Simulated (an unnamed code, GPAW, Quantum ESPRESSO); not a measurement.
## AlFe: valence-band photoemission

Wanted: projected DOS of AlFe, weighted into photoemission and X-ray emission spectra, at several levels of theory.

Main program and level: unnamed code, Quantum ESPRESSO 7.5 and GPAW 26.7.0; DFT, PBE, plane-wave PAW, default files, scalar-relativistic, in the first sound run; inputs show where later runs differ.

### 1. Starting point

It takes space group Pm-3m (No. 221, cubic). The conventional cell has a = 2.910 Å, b = 2.910 Å, c = 2.910 Å, α = 90.00°, β = 90.00°, γ = 90.00°. Nearest to Fe lie 8 Al at 2.52 Å. Nearest to Al lie 8 Fe at 2.52 Å. Farther neighbours are not listed.

### 2. The base run

The base run gives the projected DOS, from which the spectra are built. The DOS is taken on a denser mesh than the density.

Input file input.yaml:

```yaml
crystal:
  lattice:
    - [2.91, 0.0, 0.0]
    - [0.0, 2.91, 0.0]
    - [0.0, 0.0, 2.91]
  atoms:
    - { symbol: Fe, position: [0.5, 0.5, 0.5], spin: 3.0 }
    - { symbol: Al, position: [0.0, 0.0, 0.0] }
magnetization:
  spin_polarized: true
kpoints:
  mp_grid: { grid: [14, 14, 14] }
  band_path:
    path:
      - [[0.0, 0.0, 0.0], [0.0, 0.5, 0.0], [0.5, 0.5, 0.0], [0.0, 0.0, 0.0], [0.5, 0.5, 0.5], [0.0, 0.5, 0.0]]
      - [[0.5, 0.5, 0.5], [0.5, 0.5, 0.0]]
    npoints: 15
scf:
  occupations: { method: fermi_dirac, width: 0.05 }
  n_extra_bands: 8
hamiltonian:
  xc: pbe
  pseudopotentials: { kind: paw }
output:
  forces: true
  stress: true
  dos:
    projected: true
    de: 0.05
    e_range: [-30, 12]
    nscf_kmesh: { grid: [22, 22, 22] }
  fatbands: true
  write_density: true
  write_potential: true
  elf: true
  volumetric_format: npy
```

Started as:

```bash
$ dft run input.yaml --threads 4 --pin off --max-ram 8192MiB --backend cpu --events-out ev --progress --plain --runs-dir out
```

Numbers of over 12 decimals in the logs are rounded to 6 here.

What it wrote:

```text
scf.n_extra_bands = 8 over 10 filled bands (N_el = 19.0): the run solves 18 bands
Engine: dft, x86_64-unknown-linux-gnu
Pseudopotentials: kind: paw
Pseudopotential: Fe, paw, valence charge 16, recommended cutoff 420 eV (normal), Fe.paw
Pseudopotential: Al, paw, valence charge 3, recommended cutoff 420 eV (normal), Al.paw
Functional definition: PBE
  parameter kappa = 0.804
  parameter beta = 0.066725
  exchange = pbe_x(kappa = kappa, mu = beta*pi^2/3)
  correlation = pbe_c(beta = beta)
Crystal: 2 atoms, lattice volume = 24.642 Å³
Basis set: ecut = 420 eV, 461 PW (Γ), exchange–correlation on 40×40×40 points (8 copies of the dense FFT grid, shifted against one another)
Bands: 18, of which v1, the nominal top of the filled ones, is band 10 counted from 1 (9 counted from 0)
Symmetry: 48 space group operations
Space group: Pm-3m (ITA 221), of the structure as read, at distance tolerance 2.9e-5 Å
Magnetic group: BNS 221.92 (UNI 1594), of the structure as read, at distance tolerance 2.9e-5 Å
k-points: 120 of 2744
Non-local potential: Fe, projectors of the file, l = 0: 3, l = 1: 2, l = 2: 3, l = 3: 1
Non-local potential: Al, projectors of the file, l = 0: 2, l = 1: 2, l = 2: 1
PAW form: soft (Blöchl's): semilocal exchange-correlation on the pseudo side does not see the compensation charge
PAW one-centre angular grid: Fe, 590 points (default); XC on 64 Gauss nodes
PAW one-centre angular grid: Al, 110 points (default); XC on 64 Gauss nodes
Initial density: superposition of atomic densities (chi_scale 0.1, normalization cell)
Starting moments: Σ|m| = 3 μB on 1 of 2 sites
Initial wavefunctions: pseudopotential atomic-orbital guess
Functional: x = pbe(κ = 0.804, μ = 0.219515), c = pbe(β = 0.066725)
SCF iter   1: F=—  HF=-5018.895051 eV  |F-HF|=—  |Δ(HF+E_count)|=         —  Δρ=1.94e-1 (↑1.94e-1 ↓1.01e-1)  dr2=1.77e0  dr2_m=4.77e0  M=0.938 μB ∫|m|=1.096 μB  β_m=0.30  ethr=3.10e-3  ⟨swp⟩=4.3  Hψ=18809  notcnv=0  defer=31
Mixer restart at iter 1: flushing history
preconditioner: auto → none  [metal: Δε(μ)=0.005 eV  Ē_g=11.927 eV  σ=0.050 eV  W_gap=0.02  n_scr=6 (ndim 8)  ℏωp=24.8 eV  f_vac=0.000  D(μ)=2.26/eV (n_scr^D=26)  sad-step TF]
SCF iter   2: F=—  HF=-5017.910088 eV  |F-HF|=—  |Δ(HF+E_count)|=   9.85e-1  Δρ=1.01e-1 (↑1.01e-1 ↓9.66e-2)  dr2=1.67e-1  dr2_m=2.15e0  M=0.952 μB ∫|m|=1.131 μB  β_m=0.51  ethr=3.10e-3  ⟨swp⟩=2.9  Hψ=9215  notcnv=0  defer=553
SCF iter   3: F=—  HF=-5019.237210 eV  |F-HF|=—  |Δ(HF+E_count)|=    1.33e0  Δρ=1.03e-1 (↑1.03e-1 ↓2.07e-2)  dr2=2.57e0  dr2_m=4.49e-1  M=0.816 μB ∫|m|=0.955 μB  β_m=0.42  ethr=8.78e-4  ⟨swp⟩=3.3  Hψ=9877  notcnv=0  defer=553
SCF iter   4: F=—  HF=-5018.562589 eV  |F-HF|=—  |Δ(HF+E_count)|=   6.75e-1  Δρ=1.49e-2 (↑4.65e-3 ↓1.49e-2)  dr2=2.21e-2  dr2_m=2.08e-2  M=0.753 μB ∫|m|=0.901 μB  β_m=0.71  ethr=8.78e-4  ⟨swp⟩=2.8  Hψ=10762  notcnv=0  defer=562
SCF iter   5: F=—  HF=-5018.611961 eV  |F-HF|=—  |Δ(HF+E_count)|=   4.94e-2  Δρ=8.38e-3 (↑4.60e-3 ↓8.38e-3)  dr2=3.25e-2  dr2_m=9.56e-4  M=0.715 μB ∫|m|=0.846 μB  β_m=0.86  ethr=1.16e-4  ⟨swp⟩=2.2  Hψ=7890  notcnv=0  defer=555
SCF iter   6: F=—  HF=-5018.612354 eV  |F-HF|=—  |Δ(HF+E_count)|=   3.93e-4  Δρ=1.73e-3 (↑1.73e-3 ↓1.54e-3)  dr2=2.45e-3  dr2_m=2.24e-6  M=0.698 μB ∫|m|=0.813 μB  β_m=0.76  ethr=1.16e-4  ⟨swp⟩=2.3  Hψ=6935  notcnv=0  defer=555
SCF iter   7: F=—  HF=-5018.612635 eV  |F-HF|=—  |Δ(HF+E_count)|=   2.81e-4  Δρ=7.60e-4 (↑7.60e-4 ↓6.30e-4)  dr2=3.90e-4  dr2_m=1.17e-6  M=0.700 μB ∫|m|=0.815 μB  β_m=0.87  ethr=1.29e-5  ⟨swp⟩=1.0  Hψ=5282  notcnv=0  defer=554
SCF iter   8: F=—  HF=-5018.612648 eV  |F-HF|=—  |Δ(HF+E_count)|=   1.31e-5  Δρ=1.48e-4 (↑1.48e-4 ↓1.11e-4)  dr2=1.55e-5  dr2_m=1.09e-7  M=0.701 μB ∫|m|=0.815 μB  β_m=0.91  ethr=2.05e-6  ⟨swp⟩=1.7  Hψ=4798  notcnv=0  defer=554
SCF iter   9: F=—  HF=-5018.612667 eV  |F-HF|=—  |Δ(HF+E_count)|=   1.90e-5  Δρ=6.08e-6 (↑6.08e-6 ↓4.14e-6)  dr2=1.49e-8  dr2_m=2.02e-9  M=0.701 μB ∫|m|=0.815 μB  β_m=0.96  ethr=8.15e-8  ⟨swp⟩=2.1  Hψ=5229  notcnv=0  defer=554
SCF iter  10: F=-5018.612667 eV  HF=-5018.612667 eV  |F-HF|=1.53e-8  |Δ(HF+E_count)|=   2.60e-8  Δρ=4.77e-6 (↑4.77e-6 ↓4.13e-6)  dr2=1.71e-8  dr2_m=5.86e-11  M=0.701 μB ∫|m|=0.815 μB  ethr=7.86e-11  ⟨swp⟩=9.1  Hψ=23761  notcnv=0
SCF 1 converged in 10 iterations: F = -5018.612667 eV  dr2 = 1.71e-8
  greatest PAW one-centre occupation: 1.001 electrons in one spin orbital (limit 2), on the Fe atom at site 0 (counted from 0), in its partial waves of l = 1
NSCF: frozen V_eff on 92 k-points
NSCF: frozen V_eff on 364 k-points
SCF converged after 10 iterations
Magnetization: 0.7008 μB (9.8504 up, 9.1496 down)
Absolute magnetization: 0.8151 μB (∫|ρ↑−ρ↓|, with the PAW one-centre terms)
Spin contamination: 0.0087 ħ² per cell (⟨S²⟩ above its minimum at these occupations)
Per-site moments (μB) at R_I (Å): [(0.741799, 1.039555), (-0.030452, 1.039555)]
Free energy (F): -5018.612667 eV
Harris-Foulkes:  -5018.612667 eV  (|F-HF|=1.53e-8)
Internal energy: -5018.592727 eV  (E = F + TS)
E sigma→0 (E₀):  -5018.602697 eV
Entropy (-TS):   -0.019940 eV (-9.970 meV/atom)
Fermi energy:    13.501462 eV
--- Per-component energies (eV) ---
  E_band       = -258.042852
  E_kinetic    = 380.000703
  E_local      = -2784.314150  (includes V_loc(G=0)·N_el)
  E_nonlocal   = 226.728093
  E_hartree    = 1202.595054
  E_xc         = -159.278969
  E_vxc        = -182.951563  (∫ρ·V_xc dr)
  E_paw        = -1833.563139  (= ΣΔE_a)
  E_vpaw       = -302.705952  (= ΣTr[D̂ρ^β])
  E_aug_tail   = 0.000783  (compensation charges beyond the density's cutoff)
  E_ewald      = -2050.761102
  E_smearing   = -0.019940  (= −TS)
  E_closure    = -0.000000  (closes the sum)
  Σ components = -5018.612667   (vs F -5018.612667, Δ=0.00e0)
--- Forces (eV/Å), atoms counted from 1 ---
  atom   1  Fe     0.00000000    -0.00000000     0.00000000
  atom   2  Al    -0.00000000     0.00000000     0.00000000
  max |Σ_I F_I| component: 7.31e-29 eV/Å
--- Stress (GPa, compression-positive) ---
       -5.970550       0.000000       0.000000
       -0.000000      -5.970550       0.000000
        0.000000       0.000000      -5.970550
  P = ⅓ Tr σ = -5.9705 GPa (-59.705 kbar)
--- Band table (eV; the first three rows and the last of 240) ---
  k-point 0 ↑: bands = [... 6 lower, 11.0748, 13.0793, 13.0793, 13.0793, 19.5822, 19.5822, 19.5822, 22.5722, ... 4 higher]
  k-point 1 ↑: bands = [... 6 lower, 11.1017, 13.0248, 13.0248, 13.0849, 18.7652, 19.7166, 19.7166, 22.5512, ... 4 higher]
  k-point 2 ↑: bands = [... 6 lower, 11.1781, 12.8793, 12.8793, 13.1007, 17.3468, 20.1030, 20.1030, 22.4892, ... 4 higher]
  k-point 119 ↓: bands = [... 6 lower, 10.3837, 14.4758, 14.4758, 16.4123, 16.4123, 16.4123, 17.2899, 19.5737, ... 4 higher]
```

It took 4.1 s on 4 threads of INTEL XEON PLATINUM 8581C at 2.10GHz (Emerald Rapids), shared host; peak memory 0.42 GiB.

In the SCF lines HF is the Harris–Foulkes energy and dr2 the Hartree energy of the density residual, in eV; the loop may stop once dr2 is under the threshold and the program's other checks hold. Hψ counts applications of the Hamiltonian.

Numbers from this step:

```
free energy                                    : -5018.6127 eV
energy at zero smearing                        : -5018.6027 eV
smearing term TS                               : 0.01994 eV
Fermi energy                                   : 13.50 eV
magnetization                                  : 0.7008 μB
absolute magnetization                         : 0.8151 μB
site moments                                   : 0.7418, -0.03045 μB
symmetry operations                            : 48
pressure                                       : -5.971 GPa
zero of energy                                 : Fermi level
share of occupied states in no projected shell : 0.0144 of the occupied states in the window
DOS at the Fermi level                         : 2.314 states/eV/cell
```

The electronic bands at the labelled points (eV, zero at the Fermi level; # counts the bands kept):

| point | up #4 | up #5 | up #6 | up #7 | down #4 | down #5 | down #6 | down #7 |
| --- | --- | --- | --- | --- | --- | --- | --- | --- |
| Γ | -0.42 | -0.42 | -0.42 | 6.08 | 0.43 | 0.43 | 0.43 | 6.10 |
| 0.47 of the way | -0.87 | -0.87 | -0.37 | 2.24 | -0.09 | -0.09 | 0.48 | 2.48 |
| X | -1.33 | -1.33 | -0.31 | 0.80 | -0.59 | -0.59 | 0.56 | 1.31 |
| 0.47 of the way | -1.64 | -1.23 | -0.69 | 0.74 | -1.14 | -0.47 | 0.13 | 1.25 |
| M | -2.13 | -1.10 | -1.10 | 0.38 | -2.14 | -0.32 | -0.32 | 0.93 |
| 0.53 of the way | -1.28 | -0.85 | -0.73 | 2.42 | -0.66 | -0.07 | 0.09 | 2.66 |
| Γ | -0.42 | -0.42 | -0.42 | 6.08 | 0.43 | 0.43 | 0.43 | 6.10 |
| 0.47 of the way | -1.31 | -1.10 | -1.10 | 3.52 | -0.67 | -0.46 | -0.46 | 3.81 |
| R | 0.42 | 0.42 | 2.85 | 2.85 | 0.97 | 0.97 | 2.91 | 2.91 |
| 0.53 of the way | -1.27 | -1.07 | -0.36 | 0.84 | -0.84 | -0.36 | 0.23 | 1.36 |
| X | -1.33 | -1.33 | -0.31 | 0.80 | -0.59 | -0.59 | 0.56 | 1.31 |
| jump to R | 0.42 | 0.42 | 2.85 | 2.85 | 0.97 | 0.97 | 2.91 | 2.91 |
| 0.53 of the way | -1.47 | 0.40 | 0.49 | 0.49 | -1.12 | 0.89 | 0.89 | 0.95 |
| M | -2.13 | -1.10 | -1.10 | 0.38 | -2.14 | -0.32 | -0.32 | 0.93 |

Of the projections kept (Fe s, Fe d, Al s, Al p, not projected), the largest for each band there; the rest of the weight can lie on other orbitals:

| point | up #4 | up #5 | up #6 | up #7 | down #4 | down #5 | down #6 | down #7 |
| --- | --- | --- | --- | --- | --- | --- | --- | --- |
| Γ | Fe d 1.00 | Fe d 1.00 | Fe d 1.00 | Al p 0.96 | Fe d 0.99 | Fe d 0.99 | Fe d 0.99 | Al p 0.96 |
| X | Fe d 0.96 | Fe d 0.96 | Fe d 1.00 | Fe d 0.84 | Fe d 0.94 | Fe d 0.94 | Fe d 1.00 | Fe d 0.86 |
| M | Al p 0.97 | Fe d 0.99 | Fe d 0.99 | Fe d 1.00 | Al p 0.97 | Fe d 0.98 | Fe d 0.98 | Fe d 1.00 |
| Γ | Fe d 1.00 | Fe d 1.00 | Fe d 1.00 | Al p 0.96 | Fe d 0.99 | Fe d 0.99 | Fe d 0.99 | Al p 0.96 |
| R | Fe d 1.00 | Fe d 1.00 | not projected 1.00 | not projected 1.00 | Fe d 1.00 | Fe d 1.00 | not projected 1.00 | not projected 1.00 |
| X | Fe d 0.96 | Fe d 0.96 | Fe d 1.00 | Fe d 0.84 | Fe d 0.94 | Fe d 0.94 | Fe d 1.00 | Fe d 0.86 |

The DOS has structure finer than the step of the table below, so its rows give means over 1 eV, whole bins alone (the curve runs from -11.7 to 12.0 eV). Peaks (eV: height): total -2.1: 2.51, -1.4: 2.80, -1.0: 4.48, -0.3: 3.93; Fe 3d -1.9: 1.75, -1.4: 2.52, -1.0: 4.08, -0.3: 3.54; Al 3p -2.9: 0.571, -2.1: 0.806, 1.4: 0.319, 6.6: 0.479; Al 3s -6.1: 0.213, 4.4: 0.350; Fe 4s -3.2: 0.0884, -1.0: 0.0732, 3.9: 0.219, 7.7: 0.141.

* holds the states left over by the projection beside any projected weight of its own. Table of DOS by E, zero at the Fermi level; means over each step; values in states/eV/cell:

| E (eV) | total | Fe 3d | Al 3p | Al 3s | Fe 4s | Fe 4p* |
| --- | --- | --- | --- | --- | --- | --- |
| -11 | 0 | 0 | 0 | 0 | 0 | 0 |
| -10 | 0.0696 | 6.0e-5 | 0.00984 | 0.0259 | 0.0336 | 1.9e-4 |
| -9 | 0.189 | 0.00120 | 0.0554 | 0.0650 | 0.0658 | 0.00124 |
| -8 | 0.272 | 0.00603 | 0.105 | 0.0922 | 0.0660 | 0.00287 |
| -7 | 0.363 | 0.0201 | 0.149 | 0.130 | 0.0586 | 0.00509 |
| -6 | 0.495 | 0.0657 | 0.185 | 0.194 | 0.0414 | 0.00822 |
| -5 | 0.627 | 0.189 | 0.217 | 0.179 | 0.0351 | 0.00783 |
| -4 | 0.618 | 0.218 | 0.254 | 0.0896 | 0.0482 | 0.00781 |
| -3 | 1.42 | 0.781 | 0.491 | 0.0710 | 0.0608 | 0.0183 |
| -2 | 2.04 | 1.51 | 0.461 | 0.0136 | 0.0176 | 0.0412 |
| -1 | 3.29 | 2.99 | 0.173 | 0.00772 | 0.0552 | 0.0609 |
| 0 | 2.43 | 2.18 | 0.149 | 0.00672 | 0.0272 | 0.0652 |
| 1 | 1.13 | 0.841 | 0.201 | 0.0200 | 0.0346 | 0.0350 |
| 2 | 0.711 | 0.367 | 0.233 | 0.0393 | 0.0189 | 0.0529 |
| 3 | 0.363 | 0.103 | 0.130 | 0.0273 | 0.0514 | 0.0515 |
| 4 | 0.977 | 0.219 | 0.197 | 0.253 | 0.188 | 0.120 |
| 5 | 0.874 | 0.147 | 0.269 | 0.249 | 0.0997 | 0.109 |
| 6 | 0.887 | 0.102 | 0.387 | 0.178 | 0.0975 | 0.122 |
| 7 | 0.951 | 0.0824 | 0.462 | 0.0990 | 0.123 | 0.184 |
| 8 | 0.864 | 0.0483 | 0.358 | 0.0606 | 0.134 | 0.263 |
| 9 | 0.772 | 0.0294 | 0.256 | 0.0474 | 0.0960 | 0.343 |
| 10 | 1.04 | 0.0244 | 0.276 | 0.0359 | 0.0932 | 0.612 |
| 11 | 0.726 | 0.0135 | 0.187 | 0.0196 | 0.0603 | 0.445 |

This run's widths, added to any smearing of the DOS itself: Gaussian 0.6 eV, Lorentzian 0.1 eV plus 0.05 an eV of depth. Intensity against binding energy, zero at the Fermi level; values in % of the maximum within 13 eV:

| binding energy (eV) | 21.2 eV | 60 eV | 400 eV | 1486.7 eV | 8047.8 eV |
| --- | --- | --- | --- | --- | --- |
| -1.0 | 1.61 | 1.61 | 1.61 | 1.65 | 2.01 |
| -0.5 | 6.17 | 6.16 | 6.16 | 6.20 | 6.45 |
| 0.0 | 47.4 | 47.3 | 47.3 | 47.3 | 46.1 |
| 0.5 | 93.7 | 93.7 | 93.7 | 93.7 | 92.5 |
| 1.0 | 96.0 | 96.0 | 96.0 | 96.1 | 97.7 |
| 1.5 | 65.7 | 65.6 | 65.7 | 66.1 | 70.1 |
| 2.0 | 50.0 | 49.7 | 49.8 | 50.5 | 52.7 |
| 2.5 | 38.2 | 37.8 | 38.0 | 39.5 | 50.6 |
| 3.0 | 27.0 | 26.5 | 26.9 | 29.6 | 57.5 |
| 3.5 | 16.3 | 15.9 | 16.3 | 19.3 | 52.1 |
| 4.0 | 9.61 | 9.23 | 9.64 | 12.6 | 44.0 |
| 4.5 | 8.22 | 7.80 | 8.29 | 11.7 | 46.5 |
| 5.0 | 7.39 | 6.90 | 7.50 | 11.6 | 52.0 |
| 5.5 | 5.45 | 4.94 | 5.58 | 9.88 | 52.8 |
| 6.0 | 3.78 | 3.28 | 3.93 | 8.31 | 52.9 |
| 6.5 | 2.68 | 2.23 | 2.83 | 6.93 | 50.5 |
| 7.0 | 1.95 | 1.57 | 2.09 | 5.71 | 46.1 |
| 7.5 | 1.48 | 1.15 | 1.61 | 4.89 | 42.9 |
| 8.0 | 1.14 | 0.865 | 1.28 | 4.26 | 40.1 |
| 8.5 | 0.890 | 0.657 | 1.03 | 3.71 | 37.0 |
| 9.0 | 0.685 | 0.497 | 0.818 | 3.15 | 33.0 |
| 9.5 | 0.505 | 0.366 | 0.620 | 2.47 | 26.8 |
| 10.0 | 0.332 | 0.249 | 0.407 | 1.57 | 17.0 |
| 10.5 | 0.199 | 0.162 | 0.230 | 0.730 | 7.31 |
| 11.0 | 0.138 | 0.120 | 0.151 | 0.374 | 3.23 |
| 11.5 | - | 0.0994 | 0.118 | 0.252 | 1.93 |

Maxima picked by a test of local sharpness, so broad peaks and shoulders can be missing; peaks within 0.45 eV of a curve's cut are left out. Valence peaks, by row:

| photon energy (eV) | binding energy (eV) | height (% of the maximum within 13 eV) | main shell | its share (%) |
| --- | --- | --- | --- | --- |
| 21.2 | 0.8 | 100 | Fe 3d | 99.25 |
| 60 | 0.8 | 100 | Fe 3d | 99.56 |
| 400 | 0.8 | 100 | Fe 3d | 99.31 |
| 1487 | 0.8 | 100 | Fe 3d | 97.59 |
| 8048 | 3.1 | 58.15 | Fe 4s | 38.23 |
| 8048 | 0.85 | 100 | Fe 3d | 76.22 |

Shapes are the site's partial DOS without matrix elements, which overweights lines from ligand s bands. Intensity against emission energy less the core level's binding energy, zero at the Fermi level; read off at these points; values in % of the unpolarised maximum:

| emission energy less the core level's binding energy (eV) | Fe L-alpha | Al K-beta | Al L2,3 |
| --- | --- | --- | --- |
| -11.50 | 0.223 | 1.50 | 1.71 |
| -11.00 | 0.252 | 2.03 | 2.93 |
| -10.50 | 0.288 | 3.08 | 6.76 |
| -10.00 | 0.335 | 5.19 | 15.3 |
| -9.50 | 0.402 | 8.59 | 25.4 |
| -9.00 | 0.500 | 12.9 | 33.8 |
| -8.50 | 0.645 | 17.5 | 41.4 |
| -8.00 | 0.860 | 22.3 | 49.2 |
| -7.50 | 1.18 | 26.9 | 58.2 |
| -7.00 | 1.68 | 31.4 | 70.1 |
| -6.50 | 2.46 | 35.5 | 86.6 |
| -6.00 | 3.70 | 39.5 | 98.6 |
| -5.72 | 4.67 | 41.7 | 100.0 |
| -5.50 | 5.55 | 43.5 | 99.5 |
| -5.00 | 7.63 | 47.1 | 92.6 |
| -4.50 | 9.41 | 51.5 | 72.6 |
| -4.00 | 12.4 | 60.7 | 53.3 |
| -3.50 | 19.6 | 78.1 | 45.2 |
| -3.00 | 30.5 | 94.5 | 39.0 |
| -2.50 | 43.2 | 99.9 | 25.0 |
| -2.00 | 57.0 | 87.6 | 10.6 |
| -1.50 | 75.9 | 60.0 | 5.14 |
| -1.00 | 97.2 | 44.9 | 5.42 |
| -0.82 | 99.9 | 42.2 | 5.79 |
| -0.50 | 92.9 | 37.2 | 5.85 |
| 0.00 | 54.7 | 23.2 | 3.31 |
| 0.50 | 17.9 | 9.47 | 0.962 |
| 1.00 | 5.99 | 4.33 | 0.523 |

Spin density in the ac plane at fractional y = 0.000, with atoms of Al within 0.2 Å of it.

Values in units of 1e-3 e/Å³, 15 rows by 15 columns:
```
-1.8 -1.2 -1.9 -4.2 -6.7 -7.8 -7.5 -7.1 -7.1 -7.5 -7.8 -6.7 -4.2 -1.9 -1.2
-1.8 -1.9 -3.0 -4.7 -6.4 -7.0 -6.6 -6.3 -6.3 -6.6 -7.0 -6.4 -4.7 -3.0 -1.9
-3.7 -4.2 -4.7 -5.6 -6.1 -5.7 -4.9 -4.5 -4.5 -4.9 -5.7 -6.1 -5.6 -4.7 -4.2
-6.8 -6.7 -6.4 -6.1 -5.2 -4.1 -3.4 -3.1 -3.1 -3.4 -4.1 -5.2 -6.1 -6.4 -6.7
-8.1 -7.8 -7.0 -5.7 -4.1 -2.9 -2.1 -1.5 -1.5 -2.1 -2.9 -4.1 -5.7 -7.0 -7.8
-8.2 -7.5 -6.6 -4.9 -3.4 -2.1 -0.8  0.2  0.2 -0.8 -2.1 -3.4 -4.9 -6.6 -7.5
-7.8 -7.1 -6.3 -4.5 -3.1 -1.5  0.2  0.8  0.8  0.2 -1.5 -3.1 -4.5 -6.3 -7.1
-7.8 -7.1 -6.3 -4.5 -3.1 -1.5  0.2  0.8  0.8  0.2 -1.5 -3.1 -4.5 -6.3 -7.1
-8.2 -7.5 -6.6 -4.9 -3.4 -2.1 -0.8  0.2  0.2 -0.8 -2.1 -3.4 -4.9 -6.6 -7.5
-8.1 -7.8 -7.0 -5.7 -4.1 -2.9 -2.1 -1.5 -1.5 -2.1 -2.9 -4.1 -5.7 -7.0 -7.8
-6.8 -6.7 -6.4 -6.1 -5.2 -4.1 -3.4 -3.1 -3.1 -3.4 -4.1 -5.2 -6.1 -6.4 -6.7
-3.7 -4.2 -4.7 -5.6 -6.1 -5.7 -4.9 -4.5 -4.5 -4.9 -5.7 -6.1 -5.6 -4.7 -4.2
-1.8 -1.9 -3.0 -4.7 -6.4 -7.0 -6.6 -6.3 -6.3 -6.6 -7.0 -6.4 -4.7 -3.0 -1.9
-1.8 -1.2 -1.9 -4.2 -6.7 -7.8 -7.5 -7.1 -7.1 -7.5 -7.8 -6.7 -4.2 -1.9 -1.2
-0.7 -1.8 -1.8 -3.7 -6.8 -8.1 -8.2 -7.8 -7.8 -8.2 -8.1 -6.8 -3.7 -1.8 -1.8
```
Columns run along a (2.9 Å), rows up along c (2.9 Å). Atoms in or near the plane, at fractional coordinates: Al at (0.00, 0.00).

ELF of down spins in the ac plane at fractional y = 0.000, with atoms of Al within 0.2 Å of it. It is the smooth field of the valence electrons, not physical close to the nuclei.

Ten even steps from '0' (0.01) to '9' (0.56):
```
210169999996101
000389999998300
113799999999731
568999988999986
899999888899999
999998877889999
999988777788999
999988777788999
999998877889999
899999888899999
568999988999986
113799999999731
000389999998300
210169999996101
320158999985102
```
Columns run along a (2.9 Å), rows up along c (2.9 Å). Atoms in or near the plane, at fractional coordinates: Al at (0.00, 0.00).

ELF in the ac plane at fractional y = 0.000, with atoms of Al within 0.2 Å of it. It is the smooth field of the valence electrons, not physical close to the nuclei.

Ten even steps from '0' (0.01) to '9' (0.54):
```
210169999996101
000379999997300
113799988999731
567999988999976
899999888899999
999998888889999
999888877888899
999888877888899
999998888889999
899999888899999
567999988999976
113799988999731
000379999997300
210169999996101
320158999985102
```
Columns run along a (2.9 Å), rows up along c (2.9 Å). Atoms in or near the plane, at fractional coordinates: Al at (0.00, 0.00).

The spectra weight each projected shell by its atomic cross section (Dirac–Hartree–Slater) and angular factor, for unpolarised light with the analyser at 45° from the beam. Broadening, on top of any smearing of the DOS itself: a Gaussian of 0.6 eV and a Lorentzian of 0.1 eV plus 0.05 times the binding energy (full widths), Fermi edge at 77 K. Curves are cut 10 eV under the photon energy, above any shell that the free atom's threshold puts out of reach, or at the lower edge of the window: 11.2 eV at 21.2 eV, 11.8 eV at 60 eV, 11.8 eV at 400 eV, 11.8 eV at 1486.7 eV and 11.8 eV at 8047.8 eV. A star in tables and legends marks shells that hold the states left over by the projection (1.4 % of the filled ones), a stand-in for orbitals that the files don't project on. Dipole terms alone, which is rough above 3 keV; no background, satellites or final-state effects.

Share of each shell in the spectrum's area (%), by photon energy:

| shell | 21.2 eV | 60 eV | 400 eV | 1486.7 eV | 8047.8 eV |
| --- | --- | --- | --- | --- | --- |
| Fe 4s | 0.3 | 0.2 | 0.7 | 4.1 | 32.5 |
| Fe 3d | 95.8 | 97.4 | 95.7 | 85.2 | 33.0 |
| Al 3s | 1.4 | 0.8 | 1.8 | 7.7 | 31.0 |
| Al 3p | 2.3 | 1.7 | 1.8 | 2.6 | 2.4 |

At this lattice the functional leaves a pressure of -6.0 GPa, which narrows the bands against the functional's own equilibrium. At the Fermi level the DOS is 2.31 states/eV a cell, and on the broadened curves Fe 3d holds 89 % of the total there.

(Part 1 of 8 ends here.)

[Logs are printed without paths, hosts, clocks, repeated set-up lines and the standing remarks that a program may print on its own settings, such as how far it seeks lower states.]

[Hosts, paths, dates, database ids (printed as entryN), source tags and the programs' standing remarks are cut or masked in the printed files.]

[Maps of the electrostatic potential energy from the unnamed code leave out the sawtooth potential of an applied field or a dipole correction, so their vacuum need not be flat; work functions include it.]

[Peak lists hold at most the 14 tallest peaks of each spectrum; further lines can be left out.]
